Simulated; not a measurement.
**Simulated STM of Ir(221)**

Wanted: filled- and empty-state images of Ir(221).

Method: plane-wave DFT, LDA, built-in PAW, in the first sound run; inputs show where later runs differ.

## Step 1: The structure

The cell holds 15 atoms: 15 Ir. Its edges and angles: a = 2.715 Å, b = 8.146 Å, c = 25.960 Å, α = 90.0°, β = 90.0°, γ = 90.0°. Vacuum lies along c.

## Step 2: Relaxing the slab

The structure is relaxed first, because levels and dipoles at a surface follow the positions of the outer atoms.

input.yaml reads:

```yaml
crystal:
  lattice:
    - [2.71529004, 0.0, 0.0]
    - [0.0, 8.14587012, 0.0]
    - [0.0, 0.0, 25.96]
  atoms:
    - { symbol: Ir, position: [0.5, 0.83333333, 0.3274268105] }
    - { symbol: Ir, position: [0.0, 0.11111111, 0.3520801233] }
    - { symbol: Ir, position: [0.5, 0.38888889, 0.3767334361] }
    - { symbol: Ir, position: [0.0, 0.66666667, 0.4013867488] }
    - { symbol: Ir, position: [0.5, 0.94444444, 0.4260400616] }
    - { symbol: Ir, position: [0.0, 0.22222222, 0.4506933744] }
    - { symbol: Ir, position: [0.5, 0.5, 0.4753466872] }
    - { symbol: Ir, position: [0.0, 0.77777778, 0.5] }
    - { symbol: Ir, position: [0.5, 0.05555556, 0.5246533128] }
    - { symbol: Ir, position: [0.0, 0.33333333, 0.5493066256] }
    - { symbol: Ir, position: [0.5, 0.61111111, 0.5739599384] }
    - { symbol: Ir, position: [0.0, 0.88888889, 0.5986132512] }
    - { symbol: Ir, position: [0.5, 0.16666667, 0.6232665639] }
    - { symbol: Ir, position: [0.0, 0.44444444, 0.6479198767] }
    - { symbol: Ir, position: [0.5, 0.72222222, 0.6725731895] }
kpoints:
  mp_grid: { grid: [10, 4, 1] }
hamiltonian:
  xc: lda
scf:
  occupations: { method: fermi_dirac, width: 0.1 }
  convergence: { dr2_threshold: 1.0e-08 }
efield:
  axis: 3
  dipole_correction: true
  ramp_position: 0.97
  ramp_width: 0.06
relax:
  f_tol: 0.015
  max_steps: 90
  constraints: [{ sites: [0, 1, 2, 3, 4] }]
output:
  write_potential: true
  write_density: true
  volumetric_format: npy
```

Launch:

```console
dft run input.yaml --threads 4 --pin off --max-ram 6144MiB --backend cpu --events-out ev --progress --plain --runs-dir out
```

Numbers of over 12 decimals in the logs are rounded to 6 here.

The program printed:

```text
Engine: dft, aarch64-unknown-linux-gnu
Pseudopotentials: kind: paw
Pseudopotential: Ir, paw, valence charge 17, recommended cutoff 420 eV (normal), Ir.paw
Functional definition: SPW92
  exchange = slater_x
  correlation = pw_c
Crystal: 15 atoms, lattice volume = 574.194 Å³
Basis set: ecut = 420 eV, 11325 PW (Γ)
Bands: 153, of which v1, the nominal top of the filled ones, is band 128 counted from 1 (127 counted from 0)
Symmetry: 2 space group operations
k-points: 18 of 40 (time reversal used)
Non-local potential: Ir, projectors of the file, l = 0: 3, l = 1: 2, l = 2: 2, l = 3: 1
PAW form: soft (Blöchl's): semilocal exchange-correlation on the pseudo side does not see the compensation charge
PAW frozen core: Ir, regenerated for the run's functional, and the local potential with it (the file was generated under x = pbe(κ = 0.804, μ = 0.219515), c = pbe(β = 0.066725))
PAW one-centre angular grid: Ir, 590 points (default); XC on 64 Gauss nodes
Initial density: superposition of atomic densities (neutral atoms: chi_scale 0, normalization atom), corrected by the library's trained network
Initial wavefunctions: pseudopotential atomic-orbital guess
Functional: x = slater, c = lda
SCF iter   1: F=—  HF=-174941.570819 eV  |F-HF|=—  |Δ(HF+E_count)|=         —  Δρ=8.17e-3  dr2=2.48e0  ethr=1.77e-3  p=-0.000 e·Å  D=-6.04e-10 V/Å  ΔV_dip=0.00 eV  dr2_dipole=1.63e-6  V_vac-E_F(+/−)=5.26/5.26 eV  ⟨swp⟩=7.7  Hψ=11871  notcnv=0  defer=25
efield: sawtooth ramp at fractional position 0.9700 (set: `efield.ramp_position`, or a place that a band, a saddle search or an elastic batch's reference lends), width 0.0600; the density the first Hamiltonian is built on has a dipole p = -0.000 e·Å; the dipole correction subtracts the counter field D = -6.04e-10 V/Å, which shifts the + side's vacuum level by +0.00 eV against the − side's; the planar-averaged density in the ramp window peaks in size at 1.3e-6 e/Å³
preconditioner: auto → LDOS  [metal: Δε(μ)=0.015 eV  Ē_g=6.040 eV  σ=0.100 eV  W_gap=0.04  n_scr=106 (ndim 8)  ℏωp=18.0 eV  f_vac=0.566  D(μ)=17.10/eV (n_scr^D=90)  β→1.0]
SCF iter   2: F=—  HF=-174941.513583 eV  |F-HF|=—  |Δ(HF+E_count)|=   5.72e-2  Δρ=2.92e-3  dr2=6.24e-2  ethr=9.72e-4  p=-0.000 e·Å  D=-6.32e-6 V/Å  ΔV_dip=0.00 eV  dr2_dipole=2.86e-7  V_vac-E_F(+/−)=5.53/5.53 eV  ⟨swp⟩=2.1  Hψ=3259  notcnv=0  defer=57
SCF iter   3: F=—  HF=-174941.502389 eV  |F-HF|=—  |Δ(HF+E_count)|=   1.12e-2  Δρ=1.14e-3  dr2=1.35e-2  ethr=2.45e-5  p=0.000 e·Å  D=7.32e-6 V/Å  ΔV_dip=-0.00 eV  dr2_dipole=1.94e-6  V_vac-E_F(+/−)=5.57/5.57 eV  ⟨swp⟩=2.8  Hψ=5805  notcnv=0  defer=57
SCF iter   4: F=—  HF=-174941.500567 eV  |F-HF|=—  |Δ(HF+E_count)|=   1.82e-3  Δρ=2.00e-4  dr2=1.16e-3  ethr=5.29e-6  p=0.000 e·Å  D=1.91e-6 V/Å  ΔV_dip=-0.00 eV  dr2_dipole=1.29e-8  V_vac-E_F(+/−)=5.58/5.58 eV  ⟨swp⟩=2.0  Hψ=3897  notcnv=0  defer=57
SCF iter   5: F=—  HF=-174941.500495 eV  |F-HF|=—  |Δ(HF+E_count)|=   7.24e-5  Δρ=9.06e-5  dr2=1.70e-4  ethr=4.55e-7  p=-0.000 e·Å  D=-6.25e-7 V/Å  ΔV_dip=0.00 eV  dr2_dipole=4.25e-9  V_vac-E_F(+/−)=5.59/5.59 eV  ⟨swp⟩=3.0  Hψ=5071  notcnv=0  defer=57
SCF iter   6: F=—  HF=-174941.500468 eV  |F-HF|=—  |Δ(HF+E_count)|=   2.68e-5  Δρ=3.26e-5  dr2=1.16e-5  ethr=6.65e-8  p=0.000 e·Å  D=4.65e-7 V/Å  ΔV_dip=-0.00 eV  dr2_dipole=2.53e-10  V_vac-E_F(+/−)=5.60/5.60 eV  ⟨swp⟩=2.1  Hψ=3949  notcnv=0  defer=57
SCF iter   7: F=—  HF=-174941.499810 eV  |F-HF|=—  |Δ(HF+E_count)|=   6.58e-4  Δρ=1.33e-5  dr2=2.59e-6  ethr=4.54e-9  p=-0.000 e·Å  D=-8.76e-8 V/Å  ΔV_dip=0.00 eV  dr2_dipole=7.66e-10  V_vac-E_F(+/−)=5.60/5.60 eV  ⟨swp⟩=2.8  Hψ=5173  notcnv=0  defer=54
SCF iter   8: F=—  HF=-174941.499811 eV  |F-HF|=—  |Δ(HF+E_count)|=   5.99e-7  Δρ=5.19e-6  dr2=2.95e-7  ethr=1.01e-9  p=-0.000 e·Å  D=-7.78e-8 V/Å  ΔV_dip=0.00 eV  dr2_dipole=3.21e-11  V_vac-E_F(+/−)=5.60/5.60 eV  ⟨swp⟩=2.2  Hψ=4020  notcnv=0  defer=53
SCF iter   9: F=—  HF=-174941.499811 eV  |F-HF|=—  |Δ(HF+E_count)|=   4.64e-7  Δρ=1.83e-6  dr2=3.11e-8  ethr=1.16e-10  p=0.000 e·Å  D=2.85e-8 V/Å  ΔV_dip=-0.00 eV  dr2_dipole=5.49e-13  V_vac-E_F(+/−)=5.60/5.60 eV  ⟨swp⟩=3.0  Hψ=5053  notcnv=0  defer=53
SCF iter  10: F=-174941.499811 eV  HF=-174941.499811 eV  |F-HF|=5.18e-9  |Δ(HF+E_count)|=   5.42e-8  Δρ=6.25e-7  dr2=4.17e-9  ethr=3.92e-12  p=-0.000 e·Å  D=-3.18e-8 V/Å  ΔV_dip=0.00 eV  dr2_dipole=1.76e-13  V_vac-E_F(+/−)=5.60/5.60 eV  ⟨swp⟩=10.1  Hψ=19581  notcnv=0
SCF 1 converged in 10 iterations: F = -174941.499811 eV  dr2 = 4.17e-9
  greatest PAW one-centre occupation: 1.000 electrons in one spin orbital (limit 2), on the Ir atom at site 6 (counted from 0), in its partial waves of l = 0
relax step   1: F+E_penalty+E_count = -174941.49981144 eV  Δ(F+E_penalty+E_count) = +0.000e0 eV  max|allowed force component| = 2.000e0 eV/Å  Δτ_max = 0.0000 Å  (10 SCF iters, accepted)
Initial density: handed on by an earlier stage of this run
Initial wavefunctions: those handed on with the density
iter 1 solved again at ethr=1.68e-3 eV; its pass at ethr=3.10e-3 eV (dr2=4.28e0 eV) is discarded
SCF iter   1: F=—  HF=-174941.927645 eV  |F-HF|=—  |Δ(HF+E_count)|=         —  Δρ=9.51e-3  dr2=3.70e0  ethr=1.68e-3  p=0.000 e·Å  D=1.15e-7 V/Å  ΔV_dip=-0.00 eV  dr2_dipole=1.43e0  V_vac-E_F(+/−)=5.57/5.57 eV  ⟨swp⟩=1.3  Hψ=9020  notcnv=0  defer=60
efield: sawtooth ramp at fractional position 0.9700 (set: `efield.ramp_position`, or a place that a band, a saddle search or an elastic batch's reference lends), width 0.0600; the density the first Hamiltonian is built on has a dipole p = 0.000 e·Å; the dipole correction subtracts the counter field D = 1.15e-7 V/Å, which shifts the + side's vacuum level by -0.00 eV against the − side's; the planar-averaged density in the ramp window peaks in size at 2.5e-6 e/Å³
preconditioner: auto → LDOS  [metal: Δε(μ)=0.006 eV  Ē_g=6.165 eV  σ=0.100 eV  W_gap=0.01  n_scr=106 (ndim 8)  ℏωp=18.0 eV  f_vac=0.571  D(μ)=17.26/eV (n_scr^D=98)  β→1.0]
SCF iter   2: F=—  HF=-174941.868795 eV  |F-HF|=—  |Δ(HF+E_count)|=   5.89e-2  Δρ=3.65e-3  dr2=1.60e-1  ethr=1.45e-3  p=0.020 e·Å  D=6.26e-3 V/Å  ΔV_dip=-0.16 eV  dr2_dipole=4.08e-4  V_vac-E_F(+/−)=5.45/5.61 eV  ⟨swp⟩=2.2  Hψ=4046  notcnv=0  defer=60
SCF iter   3: F=—  HF=-174941.836224 eV  |F-HF|=—  |Δ(HF+E_count)|=   3.26e-2  Δρ=1.78e-3  dr2=6.15e-2  ethr=6.29e-5  p=0.011 e·Å  D=3.55e-3 V/Å  ΔV_dip=-0.09 eV  dr2_dipole=5.87e-4  V_vac-E_F(+/−)=5.52/5.61 eV  ⟨swp⟩=2.8  Hψ=5615  notcnv=0  defer=60
[...]
SCF 3 converged in 10 iterations: F = -174941.922610 eV  dr2 = 8.29e-9
relax step   3: F+E_penalty+E_count = -174941.92260971 eV  Δ(F+E_penalty+E_count) = -1.000e-1 eV  max|allowed force component| = 2.056e-1 eV/Å  Δτ_max = 0.1507 Å  (10 SCF iters, accepted)
[...]
relax step   4: F+E_penalty+E_count = -174941.93214281 eV  Δ(F+E_penalty+E_count) = -9.533e-3 eV  max|allowed force component| = 9.526e-2 eV/Å  Δτ_max = 0.0487 Å  (8 SCF iters, accepted)
[...]
relax step   5: F+E_penalty+E_count = -174941.93341826 eV  Δ(F+E_penalty+E_count) = -1.275e-3 eV  max|allowed force component| = 1.759e-2 eV/Å  Δτ_max = 0.0178 Å  (7 SCF iters, accepted)
SCF iter   1: F=—  HF=-174941.934159 eV  |F-HF|=—  |Δ(HF+E_count)|=         —  Δρ=1.23e-4  dr2=9.16e-5  ethr=5.46e-7  p=0.007 e·Å  D=2.31e-3 V/Å  ΔV_dip=-0.06 eV  dr2_dipole=1.89e-5  V_vac-E_F(+/−)=5.54/5.60 eV  ⟨swp⟩=2.4  Hψ=4639  notcnv=0  defer=61
efield: sawtooth ramp at fractional position 0.9700 (set: `efield.ramp_position`, or a place that a band, a saddle search or an elastic batch's reference lends), width 0.0600; the density the first Hamiltonian is built on has a dipole p = 0.007 e·Å; the dipole correction subtracts the counter field D = 2.31e-3 V/Å, which shifts the + side's vacuum level by -0.06 eV against the − side's; the planar-averaged density in the ramp window peaks in size at 1.7e-6 e/Å³
preconditioner: auto → LDOS  [metal: Δε(μ)=0.008 eV  Ē_g=6.234 eV  σ=0.100 eV  W_gap=0.02  n_scr=106 (ndim 8)  ℏωp=18.0 eV  f_vac=0.574  D(μ)=16.80/eV (n_scr^D=82)  β→1.0]
SCF iter   2: F=—  HF=-174941.934160 eV  |F-HF|=—  |Δ(HF+E_count)|=   1.45e-6  Δρ=3.90e-5  dr2=1.65e-5  ethr=3.59e-8  p=0.007 e·Å  D=2.29e-3 V/Å  ΔV_dip=-0.06 eV  dr2_dipole=2.33e-9  V_vac-E_F(+/−)=5.54/5.60 eV  ⟨swp⟩=3.1  Hψ=6241  notcnv=0  defer=61
SCF iter   3: F=—  HF=-174941.933481 eV  |F-HF|=—  |Δ(HF+E_count)|=   6.79e-4  Δρ=2.43e-5  dr2=9.67e-6  ethr=6.46e-9  p=0.007 e·Å  D=2.30e-3 V/Å  ΔV_dip=-0.06 eV  dr2_dipole=1.82e-9  V_vac-E_F(+/−)=5.54/5.60 eV  ⟨swp⟩=2.2  Hψ=4935  notcnv=0  defer=61
SCF iter   4: F=—  HF=-174941.933479 eV  |F-HF|=—  |Δ(HF+E_count)|=   2.37e-6  Δρ=5.15e-6  dr2=2.62e-7  ethr=3.79e-9  p=0.007 e·Å  D=2.30e-3 V/Å  ΔV_dip=-0.06 eV  dr2_dipole=2.51e-10  V_vac-E_F(+/−)=5.54/5.60 eV  ⟨swp⟩=3.1  Hψ=4938  notcnv=0  defer=61
SCF iter   5: F=—  HF=-174941.933479 eV  |F-HF|=—  |Δ(HF+E_count)|=   2.15e-8  Δρ=1.25e-6  dr2=1.98e-8  ethr=1.03e-10  p=0.007 e·Å  D=2.30e-3 V/Å  ΔV_dip=-0.06 eV  dr2_dipole=6.51e-12  V_vac-E_F(+/−)=5.54/5.60 eV  ⟨swp⟩=2.3  Hψ=4725  notcnv=0  defer=61
SCF iter   6: F=-174941.933479 eV  HF=-174941.933479 eV  |F-HF|=5.82e-11  |Δ(HF+E_count)|=   1.04e-8  Δρ=4.26e-7  dr2=2.35e-9  ethr=3.92e-12  p=0.007 e·Å  D=2.30e-3 V/Å  ΔV_dip=-0.06 eV  dr2_dipole=2.95e-11  V_vac-E_F(+/−)=5.54/5.60 eV  ⟨swp⟩=10.3  Hψ=19664  notcnv=0
SCF 6 converged in 6 iterations: F = -174941.933479 eV  dr2 = 2.35e-9
relax step   6: F+E_penalty+E_count = -174941.93347887 eV  Δ(F+E_penalty+E_count) = -6.061e-5 eV  max|allowed force component| = 2.236e-3 eV/Å  Δτ_max = 0.0026 Å  (6 SCF iters, accepted)
NSCF: frozen V_eff on 18 k-points
the band table was solved once a step of the walk had ended and its energy, with any forces and stress, was formed, with the checks that follow a solve (12481 applications of the Hamiltonian). They found nothing against the state; the energy, forces and stress were not computed again (output.eigenvalues in the input reference)
WARN: The output density's exchange-correlation potential varies sharply where the density is thin. Do not read a vacuum level from v_tot or v_xc, or from such a field of the output density. On a cell that repeats whose density bears no net charge and no dipole along the vacuum's axis use v_es (v_loc + v_h of the components); under efield.dipole_correction with no amplitude use v_es + v_field, which holds any externa [...]
SCF converged after 6 iterations
Free energy (F): -174941.933479 eV
Harris-Foulkes:  -174941.933479 eV  (|F-HF|=5.82e-11)
Internal energy: -174941.377880 eV  (E = F + TS)
E sigma→0 (E₀):  -174941.655679 eV
Entropy (-TS):   -0.555599 eV (-37.040 meV/atom)
Fermi energy:    5.868782 eV
Dipole field:    D = 0.002292 V/Å  (p = 0.007274 e·Å, saw-weighted, corrected)
Work function:   Φ+ = 5.5388 eV   Φ− = 5.5983 eV
Levels:          The Fermi level and band energies are counted from a zero that moves with the ramp; work functions are not
--- Per-component energies (eV) ---
  E_band       = -6254.061828
  E_kinetic    = 9339.445361
  E_local      = -484242.775896  (includes V_loc(G=0)·N_el)
  E_nonlocal   = 1202.751672
  E_hartree    = 237752.599794
  E_xc         = -3985.188474
  E_vxc        = -4483.734420  (∫ρ·V_xc dr)
  E_paw        = -134299.903729  (= ΣΔE_a)
  E_vpaw       = -3574.991946  (= ΣTr[D̂ρ^β])
  E_aug_tail   = 0.000676  (compensation charges beyond the density's cutoff)
  E_efield     = 0.000008  (sawtooth field / dipole correction)
  E_vefield    = 0.042908  (∫n·V_field dr)
  E_ewald      = 199285.518675
  E_core_change = 6.174032  (= ΣΔE_core)
  E_smearing   = -0.555599  (= −TS)
  E_closure    = 0.000000  (closes the sum)
  Σ components = -174941.933479   (vs F -174941.933479, Δ=0.00e0)
--- Forces (eV/Å), atoms counted from 1 ---
  atom   1  Ir     0.00000000     0.87428288     1.84527471
  atom   2  Ir     0.00000000    -0.55065074     0.23697101
  atom   3  Ir     0.00000000    -0.38842966     0.01152075
  atom   4  Ir     0.00000000    -0.00054337    -1.20927652
  atom   5  Ir     0.00000000     0.06504038    -0.88502947
  atom   6  Ir     0.00000000     0.00197945     0.00068086
  atom   7  Ir     0.00000000     0.00018020    -0.00146109
  atom   8  Ir     0.00000000    -0.00064284    -0.00062013
  atom   9  Ir     0.00000000     0.00094805    -0.00028029
  atom  10  Ir     0.00000000    -0.00130124     0.00114980
  atom  11  Ir     0.00000000     0.00095436    -0.00159542
  atom  12  Ir     0.00000000    -0.00223616     0.00123566
  atom  13  Ir     0.00000000    -0.00102953     0.00015750
  atom  14  Ir     0.00000000    -0.00063156     0.00004236
  atom  15  Ir     0.00000000     0.00206530     0.00136054
  max |Σ_I F_I| component: 1.30e-4 eV/Å
--- Band table (eV; the first three rows and the last of 18) ---
  k-point 0: bands = [... 124 lower, 5.1389, 5.2184, 5.4875, 5.4952, 5.6420, 5.7244, 5.8790, 5.9671, ... 21 higher]
  k-point 1: bands = [... 124 lower, 5.1836, 5.2662, 5.4375, 5.5691, 5.6017, 5.7615, 5.8835, 5.9783, ... 21 higher]
  k-point 2: bands = [... 124 lower, 5.3072, 5.3601, 5.4545, 5.5056, 5.6888, 5.9565, 6.0451, 6.0808, ... 21 higher]
  k-point 17: bands = [... 124 lower, 6.6693, 6.6699, 6.7451, 6.7783, 6.8904, 6.9555, 7.0260, 7.0696, ... 21 higher]
--- Relaxed structure (6 steps of the walk, 6 accepted, 0 SCFs on fresh bases) ---
  F+E_penalty+E_count = -174941.93347887 eV   max|allowed force component| = 2.236e-3 eV/Å
  atoms:
    - { symbol: Ir, position: [0.5, 0.833333, 0.3274268105] }
    - { symbol: Ir, position: [0.0, 0.111111, 0.352080] }
    - { symbol: Ir, position: [0.5, 0.38888889, 0.376733] }
    - { symbol: Ir, position: [0.0, 0.66666667, 0.401387] }
    - { symbol: Ir, position: [0.5, 0.94444444, 0.426040] }
    - { symbol: Ir, position: [0.0, 0.223838, 0.447989] }
    - { symbol: Ir, position: [0.5, 0.500184, 0.473440] }
    - { symbol: Ir, position: [0.0, 0.778087, 0.498246] }
    - { symbol: Ir, position: [0.5, 0.054699, 0.521331] }
    - { symbol: Ir, position: [0.0, 0.329581, 0.545054] }
    - { symbol: Ir, position: [0.5, 0.608496, 0.569054] }
    - { symbol: Ir, position: [0.0, 0.892564, 0.598099] }
    - { symbol: Ir, position: [0.5, 0.169476, 0.617421] }
    - { symbol: Ir, position: [0.0, 0.442275, 0.640693] }
    - { symbol: Ir, position: [0.5, 0.708620, 0.662607] }
```

The job ended after 4.7 min (4 threads of Arm Neoverse V2, shared host; peak memory 2.3 GiB).

Step by step:

```
step  energy less that of the first step (eV)  largest force component (eV/Å)
   1                                   0.0000                          2.0003
   2                                  -0.3228                          0.8623
   3                                  -0.4228                          0.2056
   4                                  -0.4323                          0.0953
   5                                  -0.4336                          0.0176
   6                                  -0.4337                          0.0022
```

The run keeps the 2 symmetry operations that it works with, so distortions that break them were not tested.

The atoms that moved most (Å):

```
atom     dx      dy      dz  length
Ir15  0.000  -0.111  -0.259   0.281
Ir14  0.000  -0.018  -0.188   0.188
Ir13  0.000   0.023  -0.152   0.153
Ir11  0.000  -0.021  -0.127   0.129
Ir10  0.000  -0.031  -0.110   0.115
 Ir9  0.000  -0.007  -0.086   0.087
 Ir6  0.000   0.013  -0.070   0.071
 Ir7  0.000   0.001  -0.049   0.050
```

Numbers from this step:

```
energy at zero smearing        : -174941.6557 eV
work function, upper face      : 5.539 eV
work function, lower face      : 5.598 eV
dipole along the normal        : 0.007274 e·Å
step between the vacuum levels : -0.05950 eV
```

The relaxation took 6 steps and lowered the energy by 0.43 eV; the largest force on the free atoms ends at 0.0022 eV/Å.

The work function of the upper face is 5.54 eV.

[end of part 1 of 3]

[Logs are printed without paths, hosts, clocks, repeated set-up lines and the standing remarks that a program may print on its own settings, such as how far it seeks lower states.]

[Hosts, paths, dates, database ids (printed as entryN), source tags and the programs' standing remarks are cut or masked in the printed files.]
